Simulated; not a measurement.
# Cl on Fe(110): change of the work function

Aim: the work function of Fe(110) at several coverages of Cl (longbridge site), and the dipole that each adsorbate carries.

Method: plane-wave DFT, PBEsol, built-in PAW, in the first sound run; inputs show where later runs differ.

## 1. Set-up

The cell holds 4 atoms: 4 Fe. Cell: a = 2.485 Å, b = 2.485 Å, c = 24.088 Å, α = 90.0°, β = 90.0°, γ = 70.5°. Vacuum lies along c.

## 2. The clean slab

The bare slab comes first, as the zero from which every change is counted. The two lowest layers are held at bulk places and the upper ones relax. The dipole correction removes the false field that a one-sided slab makes across the periodic vacuum, so each face gets a flat vacuum level of its own.

input.yaml reads:

```yaml
crystal:
  lattice:
    - [2.029396462, -1.435, 0.0]
    - [2.029396462, 1.435, 0.0]
    - [0.0, 0.0, 24.088189386]
  atoms:
    - { symbol: Fe, position: [0.0, 0.0, 0.3736270857], spin: 2.5 }
    - { symbol: Fe, position: [0.5, 0.5, 0.4578756952], spin: 2.5 }
    - { symbol: Fe, position: [0.0, 0.0, 0.5421243048], spin: 2.5 }
    - { symbol: Fe, position: [0.5, 0.5, 0.6263729143], spin: 2.5 }
magnetization:
  spin_polarized: true
kpoints:
  mp_grid: { grid: [13, 13, 1] }
hamiltonian:
  xc: pbesol
scf:
  occupations: { method: fermi_dirac, width: 0.1 }
  convergence: { dr2_threshold: 1.0e-08 }
efield:
  axis: 3
  dipole_correction: true
  ramp_position: 0.97
  ramp_width: 0.06
relax:
  f_tol: 0.02
  max_steps: 60
  constraints: [{ sites: [0, 1] }]
output:
  write_potential: true
  write_density: true
  volumetric_format: npy
```

Run with:

```
dft run input.yaml --threads 4 --pin off --max-ram 12288MiB --backend cpu --events-out ev --progress --plain --runs-dir out
```

Numbers of over 12 decimals in the logs are rounded to 6 here.

Output:

```text
Engine: dft, aarch64-unknown-linux-gnu
Pseudopotentials: kind: paw
Pseudopotential: Fe, paw, valence charge 16, recommended cutoff 420 eV (normal), Fe.paw
Functional definition: PBEsol
  exchange = pbesol_x
  correlation = pbesol_c
Crystal: 4 atoms, lattice volume = 140.298 Å³
Basis set: ecut = 420 eV, 2715 PW (Γ), exchange–correlation on 36×36×324 points (8 copies of the dense FFT grid, shifted against one another)
Bands: 45, of which v1, the nominal top of the filled ones, is band 32 counted from 1 (31 counted from 0)
Symmetry: 4 space group operations
k-points: 49 of 169
Non-local potential: Fe, projectors of the file, l = 0: 3, l = 1: 2, l = 2: 3, l = 3: 1
PAW form: soft (Blöchl's): semilocal exchange-correlation on the pseudo side does not see the compensation charge
PAW frozen core: Fe, regenerated for the run's functional, and the local potential with it (the file was generated under x = pbe(κ = 0.804, μ = 0.219515), c = pbe(β = 0.066725))
PAW one-centre angular grid: Fe, 590 points (default); XC on 64 Gauss nodes
Initial density: superposition of atomic densities (neutral atoms: chi_scale 0, normalization atom)
Starting moments: Σ|m| = 10 μB on 4 of 4 sites
Initial wavefunctions: pseudopotential atomic-orbital guess
Functional: x = pbesol(κ = 0.804, μ = 0.123457), c = pbesol(β = 0.046)
SCF iter   1: F=—  HF=-17792.960461 eV  |F-HF|=—  |Δ(HF+E_count)|=         —  Δρ=4.41e-2 (↑1.98e-2 ↓4.41e-2)  dr2=9.05e0  dr2_m=4.32e-1  M=9.625 μB ∫|m|=9.715 μB  β_m=1.00  ethr=3.10e-3  p=0.000 e·Å  D=4.69e-13 V/Å  ΔV_dip=-0.00 eV  dr2_dipole=6.01e-9  V_vac-E_F(+/−)=7.61/7.61 eV  ⟨swp⟩=11.3  Hψ=23741  notcnv=0  defer=52
Mixer restart at iter 1: flushing history
efield: sawtooth ramp at fractional position 0.9700 (set: `efield.ramp_position`, or a place that a band, a saddle search or an elastic batch's reference lends), width 0.0600; the density the first Hamiltonian is built on has a dipole p = 0.000 e·Å; the dipole correction subtracts the counter field D = 4.69e-13 V/Å, which shifts the + side's vacuum level by -0.00 eV against the − side's; the planar-averaged density in the ramp window peaks in size at 7.9e-6 e/Å³
preconditioner: auto → LDOS  [metal: Δε(μ)=0.010 eV  Ē_g=6.713 eV  σ=0.100 eV  W_gap=0.02  n_scr=18 (ndim 8)  ℏωp=17.7 eV  f_vac=0.593  D(μ)=5.34/eV (n_scr^D=20)]
spin=Collinear: LDOS preconditioning applied to the charge; magnetization (m = ρ↑ − ρ↓) channel mixes plain (no charge-response kernel on spin).
SCF iter   2: F=—  HF=-17791.229925 eV  |F-HF|=—  |Δ(HF+E_count)|=    1.73e0  Δρ=1.27e-2 (↑1.27e-2 ↓9.53e-3)  dr2=8.57e-1  dr2_m=9.03e-2  M=9.702 μB ∫|m|=9.954 μB  β_m=0.33  ethr=3.10e-3  p=-0.000 e·Å  D=-4.18e-7 V/Å  ΔV_dip=0.00 eV  dr2_dipole=1.89e-5  V_vac-E_F(+/−)=6.53/6.53 eV  ⟨swp⟩=3.3  Hψ=9603  notcnv=0  defer=177
density mixer auto → msr1: a metal under ldos (density of states about μ 2.98 of a free-electron gas's, 18 screened modes)
SCF iter   3: F=—  HF=-17792.151937 eV  |F-HF|=—  |Δ(HF+E_count)|=   9.22e-1  Δρ=6.81e-3 (↑6.81e-3 ↓5.30e-3)  dr2=1.39e-1  dr2_m=3.00e-2  M=9.694 μB ∫|m|=9.993 μB  β_m=0.47  ethr=1.34e-3  p=-0.000 e·Å  D=-6.37e-5 V/Å  ΔV_dip=0.00 eV  dr2_dipole=5.13e-8  V_vac-E_F(+/−)=5.89/5.89 eV  ⟨swp⟩=3.1  Hψ=7404  notcnv=0  defer=177
SCF iter   4: F=—  HF=-17793.004073 eV  |F-HF|=—  |Δ(HF+E_count)|=         —  Δρ=1.10e-2 (↑1.10e-2 ↓6.59e-3)  dr2=3.62e-2  dr2_m=9.54e-2  M=10.071 μB ∫|m|=10.405 μB  β_m=0.47  ethr=2.17e-4  p=-0.000 e·Å  D=-4.58e-5 V/Å  ΔV_dip=0.00 eV  dr2_dipole=4.01e-7  V_vac-E_F(+/−)=5.23/5.23 eV  ⟨swp⟩=3.5  Hψ=8911  notcnv=0  defer=186
SCF iter   5: F=—  HF=-17793.167628 eV  |F-HF|=—  |Δ(HF+E_count)|=   1.64e-1  Δρ=5.52e-3 (↑5.52e-3 ↓3.84e-3)  dr2=9.56e-3  dr2_m=2.65e-2  M=10.100 μB ∫|m|=10.442 μB  β_m=0.73  ethr=5.65e-5  p=-0.000 e·Å  D=-3.95e-5 V/Å  ΔV_dip=0.00 eV  dr2_dipole=4.51e-6  V_vac-E_F(+/−)=5.00/5.00 eV  ⟨swp⟩=3.1  Hψ=9796  notcnv=0  defer=194
SCF iter   6: F=—  HF=-17793.191724 eV  |F-HF|=—  |Δ(HF+E_count)|=   2.41e-2  Δρ=2.04e-3 (↑2.04e-3 ↓6.74e-4)  dr2=7.97e-3  dr2_m=1.83e-3  M=10.171 μB ∫|m|=10.514 μB  β_m=0.70  ethr=1.49e-5  p=0.000 e·Å  D=2.95e-5 V/Å  ΔV_dip=-0.00 eV  dr2_dipole=3.15e-6  V_vac-E_F(+/−)=4.89/4.90 eV  ⟨swp⟩=2.7  Hψ=8714  notcnv=0  defer=192
SCF iter   7: F=—  HF=-17793.189156 eV  |F-HF|=—  |Δ(HF+E_count)|=   2.57e-3  Δρ=9.56e-4 (↑9.56e-4 ↓3.87e-4)  dr2=1.75e-3  dr2_m=1.39e-4  M=10.151 μB ∫|m|=10.498 μB  β_m=0.62  ethr=1.24e-5  p=-0.000 e·Å  D=-1.25e-5 V/Å  ΔV_dip=0.00 eV  dr2_dipole=8.21e-7  V_vac-E_F(+/−)=4.85/4.85 eV  ⟨swp⟩=2.2  Hψ=7376  notcnv=0  defer=189
SCF iter   8: F=—  HF=-17793.190044 eV  |F-HF|=—  |Δ(HF+E_count)|=   8.88e-4  Δρ=3.23e-4 (↑3.23e-4 ↓1.07e-4)  dr2=1.55e-4  dr2_m=2.47e-5  M=10.155 μB ∫|m|=10.502 μB  β_m=0.81  ethr=2.74e-6  p=-0.000 e·Å  D=-1.42e-6 V/Å  ΔV_dip=0.00 eV  dr2_dipole=1.35e-9  V_vac-E_F(+/−)=4.86/4.85 eV  ⟨swp⟩=2.2  Hψ=6209  notcnv=0  defer=189
SCF iter   9: F=—  HF=-17793.190364 eV  |F-HF|=—  |Δ(HF+E_count)|=   3.19e-4  Δρ=7.88e-5 (↑7.88e-5 ↓6.37e-5)  dr2=1.92e-5  dr2_m=1.51e-6  M=10.157 μB ∫|m|=10.504 μB  β_m=0.91  ethr=2.43e-7  p=-0.000 e·Å  D=-9.79e-6 V/Å  ΔV_dip=0.00 eV  dr2_dipole=4.43e-7  V_vac-E_F(+/−)=4.86/4.86 eV  ⟨swp⟩=3.0  Hψ=8726  notcnv=0  defer=189
SCF iter  10: F=—  HF=-17793.190378 eV  |F-HF|=—  |Δ(HF+E_count)|=   1.47e-5  Δρ=6.14e-5 (↑6.14e-5 ↓3.17e-5)  dr2=1.13e-5  dr2_m=1.16e-6  M=10.158 μB ∫|m|=10.505 μB  β_m=0.72  ethr=3.00e-8  p=0.000 e·Å  D=1.54e-5 V/Å  ΔV_dip=-0.00 eV  dr2_dipole=1.31e-6  V_vac-E_F(+/−)=4.86/4.86 eV  ⟨swp⟩=2.7  Hψ=8198  notcnv=0  defer=189
SCF iter  11: F=—  HF=-17793.190376 eV  |F-HF|=—  |Δ(HF+E_count)|=   2.38e-6  Δρ=1.17e-5 (↑1.03e-5 ↓1.17e-5)  dr2=4.79e-7  dr2_m=7.07e-8  M=10.158 μB ∫|m|=10.505 μB  β_m=0.73  ethr=1.76e-8  p=-0.000 e·Å  D=-3.97e-6 V/Å  ΔV_dip=0.00 eV  dr2_dipole=2.02e-8  V_vac-E_F(+/−)=4.86/4.86 eV  ⟨swp⟩=2.1  Hψ=5999  notcnv=0  defer=189
SCF iter  12: F=—  HF=-17793.190376 eV  |F-HF|=—  |Δ(HF+E_count)|=  4.00e-11  Δρ=4.28e-6 (↑4.28e-6 ↓3.53e-6)  dr2=1.98e-7  dr2_m=9.20e-9  M=10.159 μB ∫|m|=10.506 μB  β_m=0.70  ethr=7.49e-10  p=0.000 e·Å  D=1.68e-6 V/Å  ΔV_dip=-0.00 eV  dr2_dipole=1.71e-10  V_vac-E_F(+/−)=4.86/4.86 eV  ⟨swp⟩=3.0  Hψ=7482  notcnv=0  defer=189
SCF iter  13: F=—  HF=-17793.190376 eV  |F-HF|=—  |Δ(HF+E_count)|=   2.12e-8  Δρ=1.77e-6 (↑1.77e-6 ↓1.59e-6)  dr2=2.78e-8  dr2_m=2.81e-9  M=10.159 μB ∫|m|=10.506 μB  β_m=0.85  ethr=3.09e-10  p=-0.000 e·Å  D=-2.70e-7 V/Å  ΔV_dip=0.00 eV  dr2_dipole=4.37e-9  V_vac-E_F(+/−)=4.86/4.86 eV  ⟨swp⟩=2.4  Hψ=5920  notcnv=0  defer=189
[...]
preconditioner: auto → LDOS  [metal: Δε(μ)=0.008 eV  Ē_g=6.399 eV  σ=0.100 eV  W_gap=0.02  n_scr=12 (ndim 8)  ℏωp=17.7 eV  f_vac=0.613  D(μ)=5.03/eV (n_scr^D=18)]
spin=Collinear: LDOS preconditioning applied to the charge; magnetization (m = ρ↑ − ρ↓) channel mixes plain (no charge-response kernel on spin).
SCF iter   2: F=—  HF=-17793.253645 eV  |F-HF|=—  |Δ(HF+E_count)|=   6.12e-5  Δρ=2.02e-4 (↑2.02e-4 ↓1.84e-4)  dr2=6.73e-4  dr2_m=6.55e-6  M=9.782 μB ∫|m|=10.098 μB  β_m=0.33  ethr=2.78e-6  p=0.001 e·Å  D=1.59e-3 V/Å  ΔV_dip=-0.04 eV  dr2_dipole=2.76e-4  V_vac-E_F(+/−)=4.82/4.86 eV  ⟨swp⟩=2.0  Hψ=6231  notcnv=0  defer=205
density mixer auto → msr1: a metal under ldos (density of states about μ 2.80 of a free-electron gas's, 18 screened modes)
SCF iter   3: F=—  HF=-17793.253633 eV  |F-HF|=—  |Δ(HF+E_count)|=   1.14e-5  Δρ=1.89e-4 (↑1.89e-4 ↓6.52e-5)  dr2=1.27e-4  dr2_m=1.39e-5  M=9.784 μB ∫|m|=10.100 μB  β_m=0.54  ethr=1.05e-6  p=0.001 e·Å  D=1.47e-3 V/Å  ΔV_dip=-0.04 eV  dr2_dipole=3.84e-5  V_vac-E_F(+/−)=4.83/4.86 eV  ⟨swp⟩=1.6  Hψ=4784  notcnv=0  defer=205
SCF iter   4: F=—  HF=-17793.253665 eV  |F-HF|=—  |Δ(HF+E_count)|=   3.17e-5  Δρ=9.93e-5 (↑9.93e-5 ↓4.80e-5)  dr2=4.51e-5  dr2_m=4.47e-6  M=9.783 μB ∫|m|=10.099 μB  β_m=0.51  ethr=1.99e-7  p=0.001 e·Å  D=1.56e-3 V/Å  ΔV_dip=-0.04 eV  dr2_dipole=8.12e-6  V_vac-E_F(+/−)=4.82/4.86 eV  ⟨swp⟩=1.9  Hψ=5552  notcnv=0  defer=205
SCF iter   5: F=—  HF=-17793.253673 eV  |F-HF|=—  |Δ(HF+E_count)|=   8.16e-6  Δρ=3.02e-5 (↑3.02e-5 ↓1.88e-5)  dr2=4.65e-6  dr2_m=5.26e-7  M=9.783 μB ∫|m|=10.099 μB  β_m=0.61  ethr=7.05e-8  p=0.001 e·Å  D=1.60e-3 V/Å  ΔV_dip=-0.04 eV  dr2_dipole=6.45e-7  V_vac-E_F(+/−)=4.82/4.86 eV  ⟨swp⟩=2.0  Hψ=5977  notcnv=0  defer=205
SCF iter   6: F=—  HF=-17793.253676 eV  |F-HF|=—  |Δ(HF+E_count)|=   2.67e-6  Δρ=1.80e-5 (↑1.80e-5 ↓1.03e-5)  dr2=5.19e-7  dr2_m=1.32e-7  M=9.783 μB ∫|m|=10.099 μB  β_m=0.55  ethr=7.27e-9  p=0.001 e·Å  D=1.68e-3 V/Å  ΔV_dip=-0.04 eV  dr2_dipole=2.67e-8  V_vac-E_F(+/−)=4.82/4.86 eV  ⟨swp⟩=2.0  Hψ=6100  notcnv=0  defer=205
SCF iter   7: F=—  HF=-17793.253676 eV  |F-HF|=—  |Δ(HF+E_count)|=   4.77e-7  Δρ=7.52e-6 (↑7.52e-6 ↓5.66e-6)  dr2=5.69e-7  dr2_m=4.33e-8  M=9.783 μB ∫|m|=10.099 μB  β_m=0.60  ethr=8.11e-10  p=0.001 e·Å  D=1.71e-3 V/Å  ΔV_dip=-0.04 eV  dr2_dipole=1.97e-7  V_vac-E_F(+/−)=4.81/4.86 eV  ⟨swp⟩=2.9  Hψ=8010  notcnv=0  defer=205
SCF iter   8: F=—  HF=-17793.253677 eV  |F-HF|=—  |Δ(HF+E_count)|=   2.49e-7  Δρ=7.65e-6 (↑7.65e-6 ↓3.69e-6)  dr2=1.40e-7  dr2_m=2.79e-8  M=9.783 μB ∫|m|=10.099 μB  β_m=0.57  ethr=8.11e-10  p=0.001 e·Å  D=1.73e-3 V/Å  ΔV_dip=-0.04 eV  dr2_dipole=7.82e-10  V_vac-E_F(+/−)=4.81/4.86 eV  ⟨swp⟩=2.0  Hψ=6156  notcnv=0  defer=205
SCF iter   9: F=—  HF=-17793.253677 eV  |F-HF|=—  |Δ(HF+E_count)|=   1.47e-8  Δρ=3.40e-6 (↑3.40e-6 ↓1.82e-6)  dr2=3.91e-8  dr2_m=6.43e-9  M=9.783 μB ∫|m|=10.099 μB  β_m=0.77  ethr=2.18e-10  p=0.001 e·Å  D=1.76e-3 V/Å  ΔV_dip=-0.04 eV  dr2_dipole=8.28e-9  V_vac-E_F(+/−)=4.81/4.86 eV  ⟨swp⟩=2.0  Hψ=6086  notcnv=0  defer=205
SCF iter  10: F=—  HF=-17793.253677 eV  |F-HF|=—  |Δ(HF+E_count)|=   9.81e-9  Δρ=2.43e-6 (↑2.43e-6 ↓8.60e-7)  dr2=1.23e-8  dr2_m=1.99e-9  M=9.783 μB ∫|m|=10.099 μB  β_m=0.62  ethr=6.10e-11  p=0.001 e·Å  D=1.75e-3 V/Å  ΔV_dip=-0.04 eV  dr2_dipole=7.43e-11  V_vac-E_F(+/−)=4.81/4.86 eV  ⟨swp⟩=2.6  Hψ=7169  notcnv=0  defer=205
SCF iter  11: F=—  HF=-17793.253677 eV  |F-HF|=—  |Δ(HF+E_count)|=   1.16e-9  Δρ=6.40e-7 (↑6.40e-7 ↓2.38e-7)  dr2=1.17e-9  dr2_m=1.60e-10  M=9.783 μB ∫|m|=10.099 μB  β_m=0.59  ethr=1.92e-11  p=0.001 e·Å  D=1.76e-3 V/Å  ΔV_dip=-0.04 eV  dr2_dipole=2.92e-10  V_vac-E_F(+/−)=4.81/4.86 eV  ⟨swp⟩=2.5  Hψ=6871  notcnv=0  defer=205
SCF iter  12: F=-17793.253677 eV  HF=-17793.253677 eV  |F-HF|=5.24e-9  |Δ(HF+E_count)|=   1.90e-9  Δρ=9.88e-7 (↑5.28e-7 ↓9.88e-7)  dr2=5.78e-9  dr2_m=1.06e-10  M=9.783 μB ∫|m|=10.099 μB  ethr=1.84e-12  p=0.001 e·Å  D=1.76e-3 V/Å  ΔV_dip=-0.04 eV  dr2_dipole=5.23e-10  V_vac-E_F(+/−)=4.81/4.86 eV  ⟨swp⟩=5.9  Hψ=24781  notcnv=0
SCF 4 converged in 12 iterations: F = -17793.253677 eV  dr2 = 5.78e-9
relax step   4: F+E_penalty+E_count = -17793.25367659 eV  Δ(F+E_penalty+E_count) = -1.744e-4 eV  max|allowed force component| = 1.493e-3 eV/Å  Δτ_max = 0.0114 Å  (12 SCF iters, accepted)
NSCF: frozen V_eff on 49 k-points
the band table was solved once a step of the walk had ended and its energy, with any forces and stress, was formed, with the checks that follow a solve (25018 applications of the Hamiltonian). They found nothing against the state; the energy, forces and stress were not computed again (output.eigenvalues in the input reference)
WARN: The output density's exchange-correlation potential varies sharply where the density is thin. Do not read a vacuum level from v_tot or v_xc, or from such a field of the output density. On a cell that repeats whose density bears no net charge and no dipole along the vacuum's axis use v_es (v_loc + v_h of the components); under efield.dipole_correction with no amplitude use v_es + v_field, which holds any externa [...]
SCF converged after 12 iterations
Magnetization: 9.7828 μB (36.8914 up, 27.1086 down)
Absolute magnetization: 10.0994 μB (∫|ρ↑−ρ↓|, with the PAW one-centre terms)
Spin contamination: 0.1556 ħ² per cell (⟨S²⟩ above its minimum at these occupations)
Per-site moments (μB) at R_I (Å): [(2.647490, 1.025266), (2.311856, 0.994297), (2.215663, 0.980698), (2.525692, 0.980698)]
Free energy (F): -17793.253677 eV
Harris-Foulkes:  -17793.253677 eV  (|F-HF|=5.24e-9)
Internal energy: -17793.089986 eV  (E = F + TS)
E sigma→0 (E₀):  -17793.171831 eV
Entropy (-TS):   -0.163691 eV (-40.923 meV/atom)
Fermi energy:    2.824836 eV
Dipole field:    D = 0.001792 V/Å  (p = 0.001389 e·Å, saw-weighted, corrected)
Work function:   Φ+ = 4.8126 eV   Φ− = 4.8558 eV
Levels:          The Fermi level and band energies are counted from a zero that moves with the ramp; work functions are not
--- Per-component energies (eV) ---
  E_band       = -1842.120899
  E_kinetic    = 1397.843481
  E_local      = -127499.375989  (includes V_loc(G=0)·N_el)
  E_nonlocal   = 887.936918
  E_hartree    = 62585.168369
  E_xc         = -464.153181
  E_vxc        = -599.949481  (∫ρ·V_xc dr)
  E_paw        = -5345.226486  (= ΣΔE_a)
  E_vpaw       = -1198.916318  (= ΣTr[D̂ρ^β])
  E_aug_tail   = 0.003245  (compensation charges beyond the density's cutoff)
  E_efield     = 0.000001  (sawtooth field / dipole correction)
  E_vefield    = 0.009154  (∫n·V_field dr)
  E_ewald      = 50643.996850
  E_core_change = 0.716807  (= ΣΔE_core)
  E_smearing   = -0.163691  (= −TS)
  E_closure    = 0.000000  (closes the sum)
  Σ components = -17793.253677   (vs F -17793.253677, Δ=0.00e0)
--- Forces (eV/Å), atoms counted from 1 ---
  atom   1  Fe     0.00000000     0.00000000     0.62242021
  atom   2  Fe     0.00000000     0.00000000    -0.61968526
  atom   3  Fe     0.00000000     0.00000000    -0.00149281
  atom   4  Fe     0.00000000     0.00000000    -0.00126568
  max |Σ_I F_I| component: 2.35e-5 eV/Å
--- Band table (eV; the first three rows and the last of 98) ---
  k-point 0 ↑: bands = [... 28 lower, 1.1912, 1.4985, 1.6061, 1.6677, 1.6762, 1.6956, 1.7101, 1.7701, ... 9 higher]
  k-point 1 ↑: bands = [... 28 lower, 1.2689, 1.3476, 1.4704, 1.5535, 1.6443, 1.6826, 1.7152, 1.7843, ... 9 higher]
  k-point 2 ↑: bands = [... 28 lower, 1.0664, 1.1834, 1.4290, 1.4461, 1.6408, 1.6836, 1.6964, 1.7493, ... 9 higher]
  k-point 48 ↓: bands = [... 28 lower, 4.1138, 4.2183, 4.3772, 4.9112, 4.9430, 5.0337, 5.2130, 5.3072, ... 9 higher]
--- Relaxed structure (4 steps of the walk, 4 accepted, 0 SCFs on fresh bases) ---
  F+E_penalty+E_count = -17793.25367659 eV   max|allowed force component| = 1.493e-3 eV/Å
  atoms:
    - { symbol: Fe, position: [0.0, 0.0, 0.373627] }
    - { symbol: Fe, position: [0.5, 0.5, 0.457876] }
    - { symbol: Fe, position: [0.0, 0.0, 0.538277] }
    - { symbol: Fe, position: [0.5, 0.5, 0.616968] }
```

The job ended after 93 s (4 threads of Arm Neoverse V1, shared host; peak memory 0.74 GiB; 6 min of CPU time).

Step by step:

```tsv
step	energy less that of the first step (eV)	largest force component (eV/Å)
1	0.0000	0.5911
2	-0.0430	0.3563
3	-0.0631	0.0395
4	-0.0633	0.0015
```

The run keeps the 4 symmetry operations that it works with, so distortions that break them were not tested.

The atoms that moved most (Å):

```tsv
atom	dx	dy	dz	length
Fe4	0.000	0.000	-0.227	0.227
Fe3	0.000	0.000	-0.093	0.093
```

This step gave:

```yaml
energy_at_zero_smearing: -17793.1718 eV
total_moment: 9.783 μB
site_moments: 2.647, 2.312, 2.216, 2.526 μB
work_function_upper_face: 4.813 eV
work_function_lower_face: 4.856 eV
dipole_along_the_normal: 0.001389 e·Å
step_between_the_vacuum_levels: -0.04314 eV
```

Running mean over 2.029 Å of the planar mean; the ramp of the sawtooth is left out. Table of electron's electrostatic potential energy less the Fermi level by z:

```tsv
z (Å)	electron's electrostatic potential energy less the Fermi level (eV)
3	4.86
4	4.85
5	4.85
6	4.79
7	4.03
8	-3.10
9	-9.35
10	-9.41
11	-9.50
12	-10.3
13	-9.73
14	-10.8
15	-9.27
16	-1.61
17	4.23
18	4.77
19	4.81
20	4.81
21	4.81
```

Site moment by atom:

```tsv
atom	site moment (μB)
Fe1	2.65
Fe2	2.31
Fe3	2.22
Fe4	2.53
```

The relaxation took 4 steps and lowered the energy by 0.063 eV; the largest force on the free atoms ends at 0.0015 eV/Å.

The work function of the upper face is 4.81 eV.

[end of part 1 of 5]

[Logs are printed without paths, hosts, clocks, repeated set-up lines and the standing remarks that a program may print on its own settings, such as how far it seeks lower states.]

[Hosts, paths, dates, database ids (printed as entryN), source tags and the programs' standing remarks are cut or masked in the printed files.]

[Maps of the electrostatic potential energy from the program leave out the sawtooth potential of an applied field or a dipole correction, so their vacuum need not be flat; planar profiles and work functions include it.]
